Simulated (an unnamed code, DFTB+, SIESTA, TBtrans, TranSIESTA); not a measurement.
# Green-function transport: ethenedithiolate between two Pt chains (relaxed at zero bias, lead layers held), part 3 of 5

Aim: how much does the transmission of ethenedithiolate between two Pt chains (relaxed at zero bias, lead layers held) hang on the level of theory, and what does each level cost? The current runs along the third cell vector; the first and last atoms are layers of the leads.

SIESTA 5.4.2, the unnamed code, TranSIESTA 5.4.2, TBtrans 5.4.2 and DFTB+ 25.1; PBE, numerical atomic orbitals (DZP), PseudoDojo norm-conserving files converted to PSML; other levels are named step by step (the session's first sound run).

So far. Step 3 (The same cell by plane waves): At the Fermi level the transmission is 0.183. Step 4 (Bulk run of the lead): SIESTA lists orbital radii in bohr. The longest on the lead's atoms, 6.39 bohr, is 3.38 Å, so two such orbitals overlap up to 6.77 Å; the nearest atoms of layers two apart are 12.00 Å apart. The projectors of the pseudopotentials let the Hamiltonian reach a little farther than the overlap.

## 5. The junction at zero bias, case PBE, DZP

This step: PBE, numerical atomic orbitals (DZP), PseudoDojo norm-conserving files converted to PSML; open system by non-equilibrium Green functions (TranSIESTA 5.4.2).

System of this step: ethenedithiolate between two Pt chains as built, then relaxed. The cell holds 18 atoms: 12 Pt, 2 S, 2 H and 2 C. Its edges and angles: a = 9.389 Å, b = 9.000 Å, c = 34.225 Å, α = 90.0°, β = 90.0°, γ = 90.0°. Regions: left electrode layer, 4 atoms (4 Pt); scattering region, 10 atoms (4 Pt, 2 S, 2 H and 2 C); right electrode layer, 4 atoms (4 Pt). Vacuum lies along a and b. The structure's axis is c.

The scattering region is made self-consistent with the leads attached; the density comes from a contour in the complex plane, and the charge is free to flow in or out.

Input file DEV.fdf:

```
SystemLabel DEV
NumberOfAtoms 18
NumberOfSpecies 4
%block ChemicalSpeciesLabel
  1 78 Pt
  2 16 S
  3 1 H
  4 6 C
%endblock ChemicalSpeciesLabel
LatticeConstant 1.0 Ang
%block LatticeVectors
  9.389356 0.000000 0.000000
  0.000000 9.000000 0.000000
  0.000000 0.000000 34.225454
%endblock LatticeVectors
AtomicCoordinatesFormat Ang
%block AtomicCoordinatesAndAtomicSpecies
  4.694678 4.500000 1.200000 1
  4.694678 4.500000 3.600000 1
  4.694678 4.500000 6.000000 1
  4.694678 4.500000 8.400000 1
  4.059457 4.500002 10.765636 1
  4.894693 4.500004 13.112132 1
  3.749260 4.500002 15.007769 2
  6.257718 4.500004 16.978495 3
  4.109301 4.500003 16.709068 4
  5.279982 4.500003 17.516411 4
  3.131585 4.500004 17.247026 3
  5.640001 4.500003 19.217723 2
  4.494582 4.500004 21.113382 1
  5.329945 4.500003 23.459835 1
  4.694678 4.500000 25.825454 1
  4.694678 4.500000 28.225454 1
  4.694678 4.500000 30.625454 1
  4.694678 4.500000 33.025454 1
%endblock AtomicCoordinatesAndAtomicSpecies
XC.Functional GGA
XC.Authors PBE
PAO.BasisSize DZP
PAO.EnergyShift 0.01 Ry
PAO.SplitNorm 0.15
Mesh.Cutoff 300 Ry
ElectronicTemperature 300 K
Spin non-polarized
MaxSCFIterations 200
SCF.MustConverge true
SCF.DM.Tolerance 0.002
SCF.H.Tolerance 0.03 eV
TS.SCF.DM.Tolerance 0.0001
TS.SCF.H.Tolerance 2.205e-04 Ry
SCF.Mixer.Method Pulay
SCF.Mixer.Weight 0.1
SCF.Mixer.History 10
WriteMullikenPop 1
%block kgrid.MonkhorstPack
  1 0 0 0.0
  0 1 0 0.0
  0 0 5 0.0
%endblock kgrid.MonkhorstPack
%block TS.Elecs
  Left
  Right
%endblock TS.Elecs
%block TS.Elec.Left
  HS ELEC.TSHS
  chemical-potential Left
  semi-inf-direction -A3
  electrode-position 1
  bulk true
  Eta 0.0001 eV
  Out-of-core true
  tbt.Out-of-core false
%endblock TS.Elec.Left
%block TS.Elec.Right
  HS ELEC.TSHS
  chemical-potential Right
  semi-inf-direction +A3
  electrode-position end -1
  bulk true
  Eta 0.0001 eV
  Out-of-core true
  tbt.Out-of-core false
%endblock TS.Elec.Right
%block TS.ChemPots
  Left
  Right
%endblock TS.ChemPots
%block TS.ChemPot.Left
  mu V/2
  contour.eq
    begin
      C-Left
      T-Left
    end
%endblock TS.ChemPot.Left
%block TS.Contour.C-Left
  part circle
  from -120.0 eV + V/2 to -10 kT + V/2
  points 40
  method g-legendre
%endblock TS.Contour.C-Left
%block TS.Contour.T-Left
  part tail
  from prev to inf
  points 10
  method g-fermi
%endblock TS.Contour.T-Left
%block TS.ChemPot.Right
  mu -V/2
  contour.eq
    begin
      C-Right
      T-Right
    end
%endblock TS.ChemPot.Right
%block TS.Contour.C-Right
  part circle
  from -120.0 eV - V/2 to -10 kT - V/2
  points 40
  method g-legendre
%endblock TS.Contour.C-Right
%block TS.Contour.T-Right
  part tail
  from prev to inf
  points 10
  method g-fermi
%endblock TS.Contour.T-Right
TS.Elecs.Neglect.Principal true
TS.Contours.Eq.Pole 2.5 eV
%block TS.Contours.nEq
  neq
%endblock TS.Contours.nEq
%block TS.Contour.nEq.neq
  part line
  from -|V|/2 - 5 kT to |V|/2 + 5 kT
  delta 0.02 eV
  method mid-rule
%endblock TS.Contour.nEq.neq
SaveElectrostaticPotential true
DM.UseSaveDM true
SolutionMethod transiesta
TS.Voltage 0 eV
TS.SCF.dQ.Converge false
TS.Contours.nEq.Eta 0.005 eV
```

The run is started by

```
OMP_NUM_THREADS=1 mpirun -n 2 siesta DEV.fdf > dzp.scf0.out
```

The program printed:

```text
[set-up: chosen lines alone; mixer, timer, moment and ruler lines and repeats of a warning are left out throughout]
                           *  WELCOME TO SIESTA  *
reinit: Reading from file DEV.fdf
reinit: System Label: DEV
Semicore shell(s) with  8 electrons included in the valence for Pt
# WARNING: This information might be incomplete!
siesta: System type = chain
initatomlists: Number of atoms, orbitals, and projectors:     18   290   446
redata: Spin configuration                          = none
redata: Mesh Cutoff                                 =   300.0000 Ry
redata: Max. number of SCF Iter                     =      200
Total number of electrons:   238.000000
siesta: k-grid: Number of k-points = 3
ts: Voltage                                         =    0.0000 Volts
ts: Electronic temperature                          =  300.000000 K
ts: Solution method                                 =    BTD
ts:           >> Electrodes <<
ts: >> Left
ts:   Semi-infinite direction for electrode         = negative wrt. E3
ts:   Chemical shift                                =    0.000000 eV
ts:   Electronic temperature                        =  300.000000 K
ts:   Bulk H, S in electrode region                 =    T
ts: >> Right
ts:   Semi-infinite direction for electrode         = positive wrt. E3
ts:   Chemical shift                                =    0.000000 eV
ts:   Electronic temperature                        =  300.000000 K
ts:   Bulk H, S in electrode region                 =    T
ts:            >> Residual contour <<
ts:    Number of poles                              =   16
ts:          >> Equilibrium contour <<
 Left principal cell is perfect!
 Right principal cell is perfect!
Attempting to read DM, EDM from TSDE file... Failed...
Attempting to read DM from file... Failed...
transiesta: Initialization run using siesta
InitMesh: MESH = 100 x 96 x 360 = 3456000
InitMesh: Mesh cutoff (required, used) =   300.000   305.780 Ry
[...]
iscf     Eharris(eV)        E_KS(eV)     FreeEng(eV)     dDmax    Ef(eV) dHmax(eV)
   scf:    1   -43159.047881   -43420.525173   -43420.586775  1.756054 -1.664182 39.633595
   scf:    2   -43174.534109   -43405.023502   -43405.103513  0.948812 -2.100812 74.275660
   scf:    3   -43428.515736   -43508.686737   -43508.743321  0.774560 -2.892495 15.488084
   scf:    4   -43443.542334   -43510.872953   -43510.950040  0.515746 -3.233421 29.920170
   scf:    5   -43516.444890   -43517.264397   -43517.332267  0.236952 -3.601623 29.318749
   scf:    6   -43541.301792   -43535.051510   -43535.119005  0.454536 -4.383036 16.982592
   scf:    7   -43510.891042   -43531.239640   -43531.330899  0.337712 -4.982672 20.677672
   scf:    8   -43540.246264   -43541.191880   -43541.285557  0.153340 -5.159410 10.468394
   scf:    9   -43544.972927   -43543.626600   -43543.708344  0.085206 -5.180563  4.732656
   scf:   10   -43544.252997   -43543.993338   -43544.070405  0.030348 -5.191364  3.215614
   scf:   11   -43544.277538   -43544.241737   -43544.314870  0.024712 -5.237070  1.051539
   scf:   12   -43544.263471   -43544.263372   -43544.336637  0.011756 -5.230308  0.606746
[... 40 further cycles ...]
ts-scf:   36   -53400.930163   -53403.261301   -53403.261301  0.061151 -5.238722  1.425063
ts-q:         D        E1        C1        E2        C2         dQ
ts-q:    94.392    71.296     0.162    71.296     0.142  0.326E-01
ts-scf:   37   -53415.608789   -53409.613512   -53409.613512  0.083611 -5.238722  1.741562
ts-q:    94.322    71.296     0.118    71.296     0.117 -0.106E+00
ts-scf:   38   -53406.479808   -53408.080257   -53408.080257  0.023687 -5.238722  0.692729
ts-q:    94.295    71.296     0.086    71.296     0.084 -0.199E+00
ts-scf:   39   -53404.539042   -53406.334620   -53406.334620  0.012417 -5.238722  0.160161
ts-q:    94.277    71.296     0.074    71.296     0.077 -0.236E+00
ts-scf:   40   -53405.317981   -53405.835234   -53405.835234  0.004888 -5.238722  0.114556
ts-q:    94.294    71.296     0.075    71.296     0.074 -0.221E+00
ts-scf:   41   -53406.239148   -53406.034436   -53406.034436  0.005117 -5.238722  0.040922
ts-q:    94.288    71.296     0.076    71.296     0.076 -0.224E+00
ts-scf:   42   -53405.952152   -53405.993959   -53405.993959  0.001371 -5.238722  0.009913
ts-q:    94.290    71.296     0.074    71.296     0.074 -0.226E+00
ts-scf:   43   -53405.902802   -53405.948747   -53405.948747  0.001404 -5.238722  0.018564
ts-q:    94.294    71.296     0.073    71.296     0.073 -0.223E+00
ts-scf:   44   -53406.020547   -53405.984192   -53405.984192  0.002242 -5.238722  0.003041
ts-q:    94.295    71.296     0.072    71.296     0.073 -0.225E+00
ts-scf:   45   -53405.966827   -53405.975744   -53405.975744  0.000511 -5.238722  0.010163
ts-q:    94.295    71.296     0.072    71.296     0.073 -0.224E+00
ts-scf:   46   -53406.009751   -53405.992555   -53405.992555  0.000320 -5.238722  0.001941
ts-q:    94.295    71.296     0.073    71.296     0.073 -0.223E+00
ts-scf:   47   -53405.993539   -53405.993016   -53405.993016  0.000098 -5.238722  0.000947
SCF Convergence by DM+H criterion
max |DM_out - DM_in|         :     0.0000975220
max |H_out - H_in|      (eV) :     0.0009474489
     Q(TS) - Q(dev)          :    -0.2234251813
SCF cycle converged after 47 iterations
[...]
siesta: E_KS(eV) =           -43539.7823
[...]
Max   10.231788    constrained
[...]
Max   10.231788    constrained
[...]
transiesta: Charge distribution, target =    238.00000
Total charge                  [Q]  :    237.77657
Device                        [D]  :     94.29526
Left                          [E1] :    71.29590
Left                 / device [C1] :     0.07261
Right                         [E2] :    71.29590
Right                / device [C2] :     0.07275
Other                         [O]  :      0.74416
Excess charge                [dQ]  : -2.23425E-01
[...]
siesta: Final energy (eV):
siesta:  Band Struct. =   -7699.754840
siesta:       Kinetic =   12683.866959
siesta:       Hartree =   32835.205186
siesta:         Edftu =       0.000000
siesta:       Eso     =       0.000000
siesta:    Ext. field =       0.000000
siesta:         Exch. =   -7562.863762
siesta:         Corr. =    -479.505550
siesta:     Bulk bias =       0.000000
siesta:   Exch.-corr. =   -8042.369312
siesta:  Ion-electron =  -80211.856572
siesta:       Ion-ion =    -804.628609
siesta:       Ekinion =       0.000000
siesta: D3 dispersion =       0.000000
siesta:         Total =  -43539.782347
ts:         E-dN  =       0.000000
ts:     Band Stru =   -2734.633523
ts:       Kinetic =    4547.796250
ts:      Ion-elec =  -81941.996531
ts:         Total =  -53405.993016
siesta:         Fermi =      -5.238722
siesta: Atomic forces (eV/Ang):
siesta:      1   -0.008304   -0.000000    0.171862
siesta:      2   -0.089863    0.000000    0.193370
siesta:      3   -0.092871    0.000000   -1.228025
siesta:      4    7.238639   -0.000021   -8.646017
siesta:      5   -7.006455    0.000022   10.231788
siesta:      6   -0.157607   -0.000001    0.207549
siesta:      7    0.075235    0.000003   -0.049348
siesta:      8    0.008054   -0.000003   -0.016388
siesta:      9   -0.012292    0.000001   -0.049546
siesta:     10    0.012344    0.000004    0.049888
siesta:     11   -0.008081   -0.000003    0.016230
siesta:     12   -0.075397    0.000001    0.049357
siesta:     13    0.157915   -0.000000   -0.207731
siesta:     14    7.006092    0.000032  -10.230152
siesta:     15   -7.238426   -0.000032    8.644102
siesta:     16    0.092880    0.000000    1.226097
siesta:     17    0.089842    0.000000   -0.192164
siesta:     18    0.008296   -0.000000   -0.170969
siesta: ----------------------------------------
siesta:    Tot    0.000003    0.000005   -0.000097
[...]
WARNING: BASIS_ENTHALPY and BASIS_HARRIS_ENTHALPY files are deprecated. They will be removed in future releases.
[...]
Mulliken Atomic Populations:
Atom #   charge [q] valence [e]  Species
     1    -0.007341   18.007341  Pt
     2     0.004963   17.995037  Pt
     3    -0.009903   18.009903  Pt
     4     0.307996   17.692004  Pt
     5    -0.205466   18.205466  Pt
     6    -0.070692   18.070692  Pt
     7     0.061563    5.938437  S
     8    -0.190168    1.190168  H
     9     0.220821    3.779179  C
    10     0.220822    3.779178  C
    11    -0.190166    1.190166  H
    12     0.061571    5.938429  S
    13    -0.070694   18.070694  Pt
    14    -0.205532   18.205532  Pt
    15     0.308337   17.691663  Pt
    16    -0.010238   18.010238  Pt
    17     0.004847   17.995153  Pt
    18    -0.007293   18.007293  Pt
--------------------
 Total     0.223425
[...]
dhscf: Vacuum level (max, mean) =    0.159475   -0.198787 eV
[...]
Job completed
Job completed
```

Numbers from this step:

```yaml
orbitals: 290
excess_charge_of_the_open_region: -0.223 e
```

The open region is not held to a fixed charge; it ends 0.22 electron under neutrality, which is much: levels can be shifted.

## 6. Transmission at zero bias, case PBE, DZP

This step: PBE, numerical atomic orbitals (DZP), PseudoDojo norm-conserving files converted to PSML; open system by non-equilibrium Green functions (TBtrans 5.4.2).

T(E) comes from the Green function of the saved Hamiltonian with both leads attached, energy by energy.

Input file TBT.fdf:

```
TS.Voltage 0 eV
%block TBT.k
  1 0 0 0.0
  0 1 0 0.0
  0 0 1 0.0
%endblock TBT.k
%block TBT.Contour.line
  from -2.0125 eV to 2.0125 eV
  delta 0.025 eV
  method mid-rule
%endblock TBT.Contour.line
TBT.T.Bulk true
TBT.DOS.Gf true
TBT.T.Eig 3
TBT.Elecs.Eta 0.0001 eV
TBT.DOS.A true
TBT.Current.Orb true
%include DEV.fdf
```

The run is started by

```
OMP_NUM_THREADS=1 mpirun -n 2 tbtrans TBT.fdf > dzp.tbt0.out
```

The program printed:

```text
[set-up: chosen lines alone; mixer, timer, moment and ruler lines and repeats of a warning are left out throughout]
                           *  WELCOME TO TBtrans  *
reinit: Reading from file TBT.fdf
reinit: System Label: DEV
tbt: Number of transport k-points = 1
tbt: Electronic temperature (reference)             =  300.0000 K
tbt: No applied bias
tbt:           >> Electrodes <<
tbt: >> Left
tbt:   Chemical shift                               =    0.000000 eV
tbt:   Electronic temperature                       =  300.000000 K
tbt:   Electrode self-energy imaginary Eta          =  0.1000E-03 eV
tbt: >> Right
tbt:   Chemical shift                               =    0.000000 eV
tbt:   Electronic temperature                       =  300.000000 K
tbt:   Electrode self-energy imaginary Eta          =  0.1000E-03 eV
ts:              >> TBtrans contour <<
 Left principal cell is perfect!
 Right principal cell is perfect!
Region (10): [A]-device
  [ 5 -- 14 ]
  [ 1 -- 4 ]
  [ 5 -- 6 ]
  [ 15 -- 18 ]
  [ 13 -- 14 ]
Region (3): [TRI] device region
tbt: Estimated file size of DEV.TBT.nc: 7.777 MB
[...]
Currents (ensure entire Fermi function window):
Left -> Right, V [V] / I [A]:  0.00000     V /  0.00000     A
Left -> Right, V [V] / P [W]:  0.00000     V /  0.00000     W
```

Numbers from this step:

```yaml
transmission_at_the_fermi_level: 0.2011
open_channels_of_the_lead: 3.998
conductance: 0.2074 G₀
thermopower: 18.11 μV/K
```

One spin. Transmission against energy, zero at the Fermi level:

```
energy (eV)  transmission
     -2.000          1.04
     -1.800          1.20
     -1.725          1.46
     -1.600         0.965
     -1.425          1.04
     -1.400          1.03
     -1.200         0.693
     -1.000          1.23
     -0.800          1.21
     -0.725          1.29
     -0.600         0.406
     -0.400         0.192
     -0.200         0.446
      0.000         0.201
      0.200         0.190
      0.400         0.504
      0.475         0.971
      0.600         0.164
      0.800        2.8e-5
      1.000        3.8e-7
      1.200        3.0e-5
      1.400        1.7e-4
      1.600        4.4e-4
      1.800        7.9e-4
      2.000       0.00106
```

Mulliken DOS an atom, one spin over height of the atomic layer and energy from the Fermi level.

Values in states/eV, 22 rows by 8 columns, each cell a mean:
```
0.15 0.14 0.06 0.01 0.01 0.06 0.14 0.15
0.17 0.15 0.06 0.01 0.01 0.06 0.15 0.17
0.17 0.15 0.06 0.01 0.01 0.06 0.15 0.17
0.16 0.14 0.06 0.01 0.01 0.06 0.14 0.16
0.15 0.14 0.05 0.01 0.01 0.05 0.14 0.15
0.13 0.13 0.05 0.01 0.01 0.05 0.13 0.13
0.11 0.12 0.04 0.01 0.01 0.04 0.12 0.11
0.41 0.34 0.24 0.05 0.05 0.24 0.34 0.41
0.60 0.76 0.76 0.16 0.16 0.76 0.76 0.60
0.67 0.40 0.18 0.04 0.04 0.18 0.40 0.67
1.04 0.54 0.10 0.02 0.02 0.10 0.54 1.04
1.51 1.06 0.11 0.03 0.03 0.11 1.06 1.51
1.48 1.35 0.12 0.03 0.03 0.12 1.35 1.48
1.77 1.93 0.17 0.03 0.03 0.17 1.93 1.77
2.24 3.51 0.33 0.07 0.07 0.33 3.51 2.24
1.77 4.05 0.36 0.08 0.08 0.36 4.05 1.77
2.28 2.34 0.25 0.05 0.05 0.25 2.34 2.28
3.02 1.60 0.29 0.06 0.06 0.29 1.60 3.02
1.37 0.99 0.32 0.06 0.06 0.32 0.99 1.37
1.01 0.85 0.24 0.06 0.06 0.24 0.85 1.01
1.83 0.76 0.60 0.08 0.08 0.60 0.76 1.83
0.66 0.58 0.30 0.06 0.06 0.30 0.58 0.66
```
Columns: height of the atomic layer (Å) from 10.8 to 23.5 (not evenly spaced); rows upwards: energy from the Fermi level (eV) from -2 to 2.

One spin. The open channels of the lead by energy, zero at the Fermi level:

energy (eV), open channels of the lead and a bar from the least value:
```
   -2.000       3.00 ############
   -1.800       3.00 ############
   -1.600       4.00 ##################
   -1.400       4.00 ##################
   -1.200       4.00 ##################
   -1.000       5.99 ##############################
   -0.800       5.99 ##############################
   -0.600       5.99 ##############################
   -0.400       5.99 ##############################
   -0.200       4.00 ##################
    0.000       4.00 ##################
    0.200       4.00 ##################
    0.400       3.00 ############
    0.600       3.00 ############
    0.800       1.00 
    1.000       1.00 
    1.200       1.00 
    1.400       1.00 
    1.600       1.00 
    1.800       1.00 
    2.000       1.00
```

The density of states, device has structure finer than the step of the table below, so its rows give means over 0.1 eV, whole bins alone (the curve runs from -2 to 2 eV). Peaks (eV: height): -1.70: 10.8, -1.18: 11.7, -0.72: 15.6, 0.50: 6.61.

One spin; device region. The density of states, device by energy, zero at the Fermi level; means over each step:

energy (eV), density of states, device (states/eV) and a bar:
```
     -1.9        3.4 ######
     -1.8        4.6 #########
     -1.7        8.7 ##################
     -1.6        4.5 #########
     -1.5        4.6 #########
     -1.4        5.3 ##########
     -1.3        7.1 ##############
     -1.2       10.8 ######################
     -1.1        9.8 ####################
     -1.0       10.0 ####################
     -0.9       10.8 ######################
     -0.8       13.5 ############################
     -0.7       14.4 ##############################
     -0.6       11.1 #######################
     -0.5        8.6 #################
     -0.4        6.7 #############
     -0.3        5.9 ############
     -0.2        6.5 #############
     -0.1        5.6 ###########
      0.0        4.3 ########
      0.1        3.4 ######
      0.2        2.8 #####
      0.3        2.6 ####
      0.4        3.5 ######
      0.5        5.8 ###########
      0.6        2.8 #####
      0.7        1.1 #
      0.8        0.6 
      0.9        0.6 
      1.0        0.6 
      1.1        0.7 
      1.2        0.7 
      1.3        0.8 
      1.4        0.8 
      1.5        0.8 #
      1.6        0.8 #
      1.7        0.8 #
      1.8        0.8 
      1.9        0.7
```

Table of eigenchannel transmission by energy, zero at the Fermi level:

```
energy (eV)  channel 1  channel 2  channel 3
     -2.000      0.884      0.154     7.0e-7
     -1.800      0.854      0.346     3.1e-6
     -1.600      0.916     0.0480    0.00101
     -1.400      0.892      0.140     6.6e-4
     -1.200      0.528      0.164     8.0e-4
     -1.000      0.951      0.274     3.3e-4
     -0.800      0.726      0.479     8.3e-4
     -0.600      0.291      0.112    0.00229
     -0.400      0.136     0.0546    0.00121
     -0.200      0.374     0.0710     7.1e-4
      0.000      0.193    0.00773     4.9e-4
      0.200      0.188     8.7e-4     3.9e-4
      0.400      0.503     2.8e-4     1.5e-4
      0.600      0.164     1.3e-4     3.1e-5
      0.800     2.8e-5     1.6e-9    2.2e-11
      1.000     3.8e-7    2.7e-10    3.9e-11
      1.200     3.0e-5    6.4e-12    1.6e-12
      1.400     1.7e-4    2.0e-12    1.8e-13
      1.600     4.4e-4    9.8e-13    4.3e-14
      1.800     7.9e-4    6.3e-13    1.5e-14
      2.000    0.00106    5.3e-13    5.1e-15
```

The conductance is 0.207 G0. The largest eigenchannels at the Fermi level pass 0.19 and 0.0077. The thermopower is positive, since T(E) falls through the Fermi level. By hand: With G0 = 2e²/h = 77.48 µS, G = 0.207 × 77.48 µS = 16.1 µS, a resistance of 62.2 kΩ. Mott's formula S = −(π²k²T/3e) d ln T/dE has the factor 7.33 µV/K × eV at 300 K; T(−0.05 eV) = 0.2321 and T(+0.05 eV) = 0.1837 give a slope of -2.34 per eV and S ≈ 17.1 µV/K, against 18.1 from the full integral. The shot noise follows from the channels: F = ΣT(1 − T)/ΣT = 0.164 / 0.201 = 0.81.

(Part 3 of 5 ends here.)

[Logs are printed without paths, hosts, clocks, repeated set-up lines and the standing remarks that a program may print on its own settings, such as how far it seeks lower states.]

[Hosts, paths, dates, database ids (printed as entryN), source tags and the programs' standing remarks are cut or masked in the printed files.]

[The hand estimate by Mott's formula is printed only where it lies within 25 % of the full integral.]
